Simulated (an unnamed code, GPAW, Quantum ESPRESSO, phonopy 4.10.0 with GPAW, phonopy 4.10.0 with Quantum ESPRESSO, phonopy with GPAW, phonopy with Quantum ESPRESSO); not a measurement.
## KY3 (Fm-3m): zone-centre modes from displaced atoms

Wanted: relaxed cell and Γ modes of KY3 (Fm-3m), from more than one program.

Main program and level: Quantum ESPRESSO 7.5; DFT PBE, scalar-relativistic, plane waves, JTH PAW pseudopotentials (first level).

Most raw output is cut from this account.

The structure was built from a prototype and need not be the compound's stable phase.

### 1. The starting structure

Symmetry: Fm-3m, No. 225, cubic system. The conventional cell has a = 8.692 Å, b = 8.692 Å, c = 8.692 Å, α = 90.00°, β = 90.00°, γ = 90.00°. Nearest to K lie 8 Y at 3.76 Å. Y has 8 Y at 3.76 Å nearest. Nearest to Y lie 4 Y at 3.76 Å and 4 K at 3.76 Å. Farther neighbours are not listed.

Coordinates:

```
K Y
1.0
    -4.34589    0.00000    4.34589
     0.00000    4.34589    4.34589
    -4.34589    4.34589    0.00000
K Y
1 3
Direct
  0.00000 0.00000 0.00000
  0.50000 0.50000 0.50000
  0.75000 0.75000 0.75000
  0.25000 0.25000 0.25000
```

### 2. A probe with smearing

A cheap run with smearing and empty bands tells whether the crystal has a gap, which sets the smearing width and the k meshes later on.

This step: DFT PBE, scalar-relativistic, plane waves, PAW; PAW set soft_1 (unnamed code).

File input.yaml:

```yaml
crystal:
  lattice:
    - [-4.34589387, 0.0, 4.34589387]
    - [0.0, 4.34589387, 4.34589387]
    - [-4.34589387, 4.34589387, 0.0]
  atoms:
    - { symbol: K, position: [0.0, 0.0, 0.0] }
    - { symbol: "Y", position: [0.5, 0.5, 0.5] }
    - { symbol: "Y", position: [0.75, 0.75, 0.75] }
    - { symbol: "Y", position: [0.25, 0.25, 0.25] }
kpoints:
  mp_grid: { grid: [4, 4, 4] }
hamiltonian:
  xc: pbe
  pseudopotentials: { kind: paw, paw: { folder: soft_1 } }
scf:
  occupations: { method: gaussian, width: 0.1 }
output:
  forces: true
  stress: true
  eigenvalues: true
```

Run with:

```sh
dft run input.yaml --threads 4 --pin off --max-ram 9216MiB --backend cpu --events-out ev --progress --plain --runs-dir out
```

Elapsed: 0.62 s, on 4 threads of Arm Neoverse V2, shared host; peak memory 0.43 GiB.

Numbers from this step:

* pressure: -2.705 GPa
* volume per atom: 41.04 Å³
* gap on the k-mesh: 0 eV

No gap opens on this mesh, so smearing is kept; the start stands at -2.7 GPa.

### 3. The level's own cell, Quantum ESPRESSO PBE

A level has its own equilibrium cell, which is sought here; levels that aren't relaxed below take the first one's cell. Plane waves with JTH PAW potentials: the basis doesn't move with the atoms and converges with the cutoff.

This step: DFT PBE, scalar-relativistic, plane waves, JTH PAW pseudopotentials (Quantum ESPRESSO 7.5).

File relax.py:

```python
import os
import numpy as np
from ase.io import read, write
from ase.calculators.espresso import Espresso, EspressoProfile
from ase.constraints import FixSymmetry
from ase.optimize import BFGS
from ase.filters import FrechetCellFilter

def calculator(label):
    return Espresso(profile=EspressoProfile(command='mpirun -n 4 pw.x -nk 4', pseudo_dir=os.path.abspath('pseudo')), directory=label,
                    pseudopotentials={'K': 'K.upf', 'Y': 'Y.upf'}, kpts=(8, 8, 8),
                    input_data=dict(ecutwfc=54.0, ecutrho=270.0, occupations='smearing', smearing='fd', degauss=0.00735, conv_thr=1e-10,
                                    mixing_beta=0.7, electron_maxstep=200, tprnfor=True, tstress=True, disk_io='none'))

atoms = read('POSCAR')
atoms.set_constraint(FixSymmetry(atoms, symprec=1e-3))
atoms.calc = calculator('relax')
opt = BFGS(FrechetCellFilter(atoms), trajectory='relax.traj')
if not opt.run(fmax=0.002, steps=80):
    raise RuntimeError('relaxation not converged')
print('cell', atoms.cell.cellpar().round(4), 'volume per atom', round(atoms.get_volume() / len(atoms), 4))
```

File POSCAR:

```
K  Y 
 1.0000000000000000
    -4.3458938700000003    0.0000000000000000    4.3458938700000003
     0.0000000000000000    4.3458938700000003    4.3458938700000003
    -4.3458938700000003    4.3458938700000003    0.0000000000000000
 K   Y  
   1   3
Direct
 -0.0000000000000000  0.0000000000000000 -0.0000000000000000
  0.5000000000000000  0.5000000000000000  0.5000000000000000
  0.7500000000000000  0.7500000000000000  0.7499999999999999
  0.2500000000000000  0.2500000000000000  0.2500000000000000
```

Run with:

```sh
python relax.py
```

Relaxation path:

| step | energy less that of the first step (eV) | volume (Å³) |
| --- | --- | --- |
| 1 | 0.0000 | 164.16 |
| 2 | -0.0160 | 163.08 |
| 3 | -0.1482 | 144.86 |
| 4 | -0.1490 | 146.48 |
| 5 | -0.1490 | 146.36 |

| conventional cell, symmetrised | before | after | change |
| --- | --- | --- | --- |
| a (Å) | 8.692 | 8.366 | -3.8 % |
| b (Å) | 8.692 | 8.366 | -3.8 % |
| c (Å) | 8.692 | 8.366 | -3.8 % |
| volume (Å³/atom) | 41.04 | 36.59 | -10.8 % |

The relaxed structure:

```cif
data_structure
_symmetry_space_group_name_H-M 'P 1'
_symmetry_Int_Tables_number 1
_cell_length_a 5.9154
_cell_length_b 5.9154
_cell_length_c 5.9154
_cell_angle_alpha 60.000
_cell_angle_beta 60.000
_cell_angle_gamma 60.000
_cell_volume 146.36
loop_
_atom_site_label
_atom_site_type_symbol
_atom_site_fract_x
_atom_site_fract_y
_atom_site_fract_z
_atom_site_occupancy
K1 K 0.00000 0.00000 0.00000 1
Y2 Y 0.50000 0.50000 0.50000 1
Y3 Y 0.75000 0.75000 0.75000 1
Y4 Y 0.25000 0.25000 0.25000 1
```

Numbers from this step:

| Quantity | Value |
| --- | --- |
| volume per atom | 36.59 Å³ |

The cutoff is raised for this step, since the stress converges more slowly than the forces and a low one would shrink the cell.

### 4. Displaced cells, Quantum ESPRESSO PBE (own cell)

At the zone centre all cells move alike, so single atoms of the unit cell are moved, by 0.02 Å along the few directions that symmetry leaves unlike.

File forces.py:

```python
import os
import numpy as np
from ase.io import read, write
from ase.calculators.espresso import Espresso, EspressoProfile
from glob import glob

def calculator(label):
    return Espresso(profile=EspressoProfile(command='mpirun -n 4 pw.x -nk 4', pseudo_dir=os.path.abspath('pseudo')), directory=label,
                    pseudopotentials={'K': 'K.upf', 'Y': 'Y.upf'}, kpts=(8, 8, 8),
                    input_data=dict(ecutwfc=40.0, ecutrho=200.0, occupations='smearing', smearing='fd', degauss=0.00735, conv_thr=1e-10,
                                    mixing_beta=0.7, electron_maxstep=200, tprnfor=True, tstress=False, disk_io='none'))

forces = []
for name in sorted(glob('POSCAR-*')):
    atoms = read(name, format='vasp')
    atoms.calc = calculator(name.replace('POSCAR', 'disp'))
    forces.append(atoms.get_forces())
    print(name, 'energy', round(atoms.get_potential_energy(), 6), 'eV  largest force', round(float(abs(forces[-1]).max()), 5), 'eV/A', flush=True)
np.save('forces.npy', np.array(forces))
```

File POSCAR:

```
K  Y 
 1.0000000000000000
    -4.1828179999999984    0.0000000000000000    4.1828179999999984
     0.0000000000000000    4.1828179999999993    4.1828179999999984
    -4.1828179999999984    4.1828180000000001    0.0000000000000000
 K   Y  
   1   3
Direct
 -0.0000000000000000  0.0000000000000000 -0.0000000000000000
  0.5000000000000000  0.4999999999999999  0.5000000000000000
  0.7500000000000000  0.7499999999999999  0.7500000000000001
  0.2500000000000000  0.2499999999999999  0.2500000000000000
```

File displace.py:

```python
import phonopy
from phonopy.interface.calculator import read_crystal_structure, write_supercells_with_displacements

cell, info = read_crystal_structure('POSCAR', interface_mode='vasp')
ph = phonopy.Phonopy(cell, supercell_matrix=[1, 1, 1], primitive_matrix='P')
ph.generate_displacements(distance=0.02)
write_supercells_with_displacements('vasp', ph.supercell, ph.supercells_with_displacements)
ph.save('phonopy_disp.yaml')
print(len(ph.supercells_with_displacements), 'displaced supercells of', len(ph.supercell), 'atoms')
```

Run with:

```sh
python displace.py
python forces.py
```

The largest force components lie between 0.030 and 0.036 eV/Å. The forces are taken at 40 Ry, well under the cutoff of the relaxation, so they carry a larger basis error.

### 5. From forces to phonons, Quantum ESPRESSO PBE (own cell)

Forces over shifts give the constants, symmetry fills in the rest, and the drift of the forces is removed so that the acoustic modes vanish at Γ.

File phonons.py:

```python
import numpy as np
import phonopy

ph = phonopy.load('phonopy_disp.yaml', produce_fc=False, is_nac=False)
f = np.load('forces.npy')
ph.forces = f - f.mean(axis=1, keepdims=True)
ph.produce_force_constants()
ph.symmetrize_force_constants()
ph.run_qpoints([[0, 0, 0]])
print('THz', np.round(ph.qpoints.frequencies[0], 3))
ph.set_irreps([0, 0, 0], degeneracy_tolerance=0.05)
ph.show_irreps()
```

Run with:

```sh
python phonons.py
```

Numbers from this step:

```
highest optical zone-centre mode (no LO-TO term) : 146.9 cm⁻¹
lowest optical zone-centre mode                  : 76.93 cm⁻¹
```

No LO-TO term; unit eigenvectors of the mass-weighted matrix. Modes at Γ, with each element's share of the kinetic energy:

| mode | frequency (cm⁻¹) | symmetry | K % | Y % |
| --- | --- | --- | --- | --- |
| 1 | 0.0 | T1u | 13 | 87 |
| 2 | 0.0 | T1u | 13 | 87 |
| 3 | 0.0 | T1u | 13 | 87 |
| 4 | 76.9 | T2g | 0 | 100 |
| 5 | 76.9 | T2g | 0 | 100 |
| 6 | 76.9 | T2g | 0 | 100 |
| 7 | 104.3 | T1u | 9 | 91 |
| 8 | 104.3 | T1u | 9 | 91 |
| 9 | 104.3 | T1u | 9 | 91 |
| 10 | 146.9 | T1u | 78 | 22 |
| 11 | 146.9 | T1u | 78 | 22 |
| 12 | 146.9 | T1u | 78 | 22 |

Displacements in mode 4 (76.9 cm⁻¹), the largest set to 1:
```
K1   0.00  0.00  0.00
Y2   0.00  0.00  0.00
Y3   0.00  0.00 -1.00
Y4   0.00  0.00  1.00
```

Displacements in mode 10 (146.9 cm⁻¹), the largest set to 1:
```
K1   0.00 -0.35  1.00
Y2   0.00 -0.02  0.06
Y3   0.00  0.09 -0.25
Y4   0.00  0.09 -0.25
```

The lowest optical mode at Γ lies at 77 cm⁻¹.

### 6. Displaced cells, GPAW PBE

Plane waves don't move with the atoms and converge with the cutoff; the PAW setups add fixed atomic parts.

This step: DFT PBE, scalar-relativistic, plane waves, GPAW PAW setups (GPAW 26.7.0).

File forces.py:

```python
import os
import numpy as np
from ase.io import read, write
from gpaw import GPAW, PW, FermiDirac
from glob import glob
from ase.parallel import parprint, world

def calculator(label):
    return GPAW(mode=PW(500), xc='PBE', kpts={'size': (10, 10, 10), 'gamma': True}, occupations=FermiDirac(0.1),
                convergence={'forces': 1e-4, 'density': 1e-7}, maxiter=200, txt=label + '.txt')

forces = []
for name in sorted(glob('POSCAR-*')):
    atoms = read(name, format='vasp')
    atoms.calc = calculator(name.replace('POSCAR', 'disp'))
    forces.append(atoms.get_forces())
    parprint(name, 'energy', round(atoms.get_potential_energy(), 6), 'eV  largest force', round(float(abs(forces[-1]).max()), 5), 'eV/A', flush=True)
if world.rank == 0:
    np.save('forces.npy', np.array(forces))
```

POSCAR is that of step 4.

displace.py is that of step 4.

Run with:

```sh
python displace.py
mpirun -n 4 gpaw python forces.py
```

Worked out from the results:

| Quantity | Value |
| --- | --- |
| net force left over, by displaced cell | 0, 0, 0 eV/Å |

The largest force components lie between 0.030 and 0.036 eV/Å.

### 7. Force constants by phonopy, GPAW PBE

phonons.py is that of step 5.

Run with:

```sh
python phonons.py
```

Worked out from the results:

* lowest optical zone-centre mode: 77.67 cm⁻¹

No LO-TO term; unit eigenvectors of the mass-weighted matrix. The modes at Γ (shares of kinetic energy by element, %):

| mode | frequency (cm⁻¹) | symmetry | K % | Y % |
| --- | --- | --- | --- | --- |
| 1 | 0.0 | T1u | 13 | 87 |
| 2 | 0.0 | T1u | 13 | 87 |
| 3 | 0.0 | T1u | 13 | 87 |
| 4 | 77.7 | T2g | 0 | 100 |
| 5 | 77.7 | T2g | 0 | 100 |
| 6 | 77.7 | T2g | 0 | 100 |
| 7 | 104.8 | T1u | 10 | 90 |
| 8 | 104.8 | T1u | 10 | 90 |
| 9 | 104.8 | T1u | 10 | 90 |
| 10 | 146.9 | T1u | 77 | 23 |
| 11 | 146.9 | T1u | 77 | 23 |
| 12 | 146.9 | T1u | 77 | 23 |

The highest optical mode goes from 146.9 cm⁻¹ in the first level to 146.9 cm⁻¹ in the same cell.

### 8. The two compared: Quantum ESPRESSO PBE JTH PAW 40 (own cell) and GPAW PBE 500

Modes are matched by rank at each shared wavevector, so modes of unlike symmetry can be paired where their order differs.

Worked out from the results:

```
root-mean-square difference : 0.49 cm⁻¹
largest difference          : 0.74 cm⁻¹
```

Mode numbers are those of the first run; the acoustic modes at Γ are left out. Frequencies side by side, by row:

| q (reciprocal lattice) | mode | Quantum ESPRESSO PBE JTH PAW 40 (own cell) (cm⁻¹) | GPAW PBE 500 (cm⁻¹) |
| --- | --- | --- | --- |
| 0 0 0 | 4 | 76.93 | 77.67 |
| 0 0 0 | 5 | 76.93 | 77.67 |
| 0 0 0 | 6 | 76.93 | 77.67 |
| 0 0 0 | 7 | 104.3 | 104.8 |
| 0 0 0 | 8 | 104.3 | 104.8 |
| 0 0 0 | 9 | 104.3 | 104.8 |
| 0 0 0 | 10 | 146.9 | 146.9 |
| 0 0 0 | 11 | 146.9 | 146.9 |
| 0 0 0 | 12 | 146.9 | 146.9 |

The largest difference on the solved modes is 0.74 cm⁻¹, 0.50 % of the first level's highest frequency.

### 9. Forces on displaced atoms, GPAW PBE dzp

Atomic orbitals (dzp) on a grid make a smaller and less complete basis than plane waves.

This step: DFT PBE, scalar-relativistic, numerical atomic orbitals (dzp), GPAW PAW setups (GPAW 26.7.0).

Edit forces.py of step 6 so:

```diff
@@ -3,3 +3,3 @@
 from ase.io import read, write
-from gpaw import GPAW, PW, FermiDirac
+from gpaw import GPAW, FermiDirac
 from glob import glob
@@ -8,4 +8,4 @@
 def calculator(label):
-    return GPAW(mode=PW(500), xc='PBE', kpts={'size': (10, 10, 10), 'gamma': True}, occupations=FermiDirac(0.1),
-                convergence={'forces': 1e-4, 'density': 1e-7}, maxiter=200, txt=label + '.txt')
+    return GPAW(mode='lcao', basis='dzp', h=0.14, xc='PBE', kpts={'size': (10, 10, 10), 'gamma': True},
+                occupations=FermiDirac(0.1), convergence={'density': 1e-7}, maxiter=200, txt=label + '.txt')
```

POSCAR is that of step 6.

displace.py is that of step 6.

Run with:

```sh
python displace.py
mpirun -n 4 gpaw python forces.py
```

The run was cut off at its time limit.

The time allotted to this level ran out, so this level gives no phonons.

### 10. All levels side by side

Results are set side by side.

Optical modes at the zone centre, no LO-TO term. Levels:

| level | volume (Å³/atom) | highest (cm⁻¹) | median (cm⁻¹) | lowest optical (cm⁻¹) | imaginary modes |
| --- | --- | --- | --- | --- | --- |
| Quantum ESPRESSO PBE JTH PAW 40 (own cell) | 36.59 | 146.9 | 104.3 | 76.9 | 0 |
| GPAW PBE 500 | 36.59 | 146.9 | 104.8 | 77.7 | 0 |

The highest mode spans 146.9 to 146.9 cm⁻¹ over the rows.

### 11. Results

| Quantity | Value |
| --- | --- |
| space group after relaxation | Fm-3m |
| highest and lowest optical mode, Quantum ESPRESSO PBE JTH PAW 40 (own cell) | 147 and 77 cm⁻¹ |
| highest and lowest optical mode, GPAW PBE 500 | 147 and 78 cm⁻¹ |
| highest optical zone-centre mode (no LO-TO term) (first level) | 146.9 cm⁻¹ |

**Reading.** With Quantum ESPRESSO PBE the optical modes of KY3 at the zone centre run from 77 to 147 cm⁻¹, so it is stable at Γ. In the first level's cell, GPAW PBE 500 misses Quantum ESPRESSO PBE JTH PAW 40 by 0.33 % of its highest frequency (root mean square). The levels ran on unlike k meshes (10×10×10 and 8×8×8), which enters the differences in a metal. Where modes are paired by rank, a crossing of modes can hide larger changes than these shares show. No phonons were obtained from GPAW PBE dzp. No row of the table has an imaginary mode at the zone centre; other wavevectors were not solved. These are harmonic frequencies at zero temperature: anharmonic shifts and linewidths and thermal expansion are left out. In a metal the frequencies hang on the k mesh and the smearing, most of all near Kohn anomalies. The structure is a hypothetical one, built on a prototype. The electrons are smeared by 0.1 eV in the forces, which acts like an electron temperature; in a metal or semimetal, modes can move by several per cent with it and with the k mesh.

[Host names and launcher messages were left out of these logs when they were recorded.]

[Logs are printed without paths, hosts, clocks, repeated set-up lines and the standing remarks that a program may print on its own settings, such as how far it seeks lower states.]

[Hosts, paths, dates, database ids (printed as entryN), source tags and the programs' standing remarks are cut or masked in the printed files.]
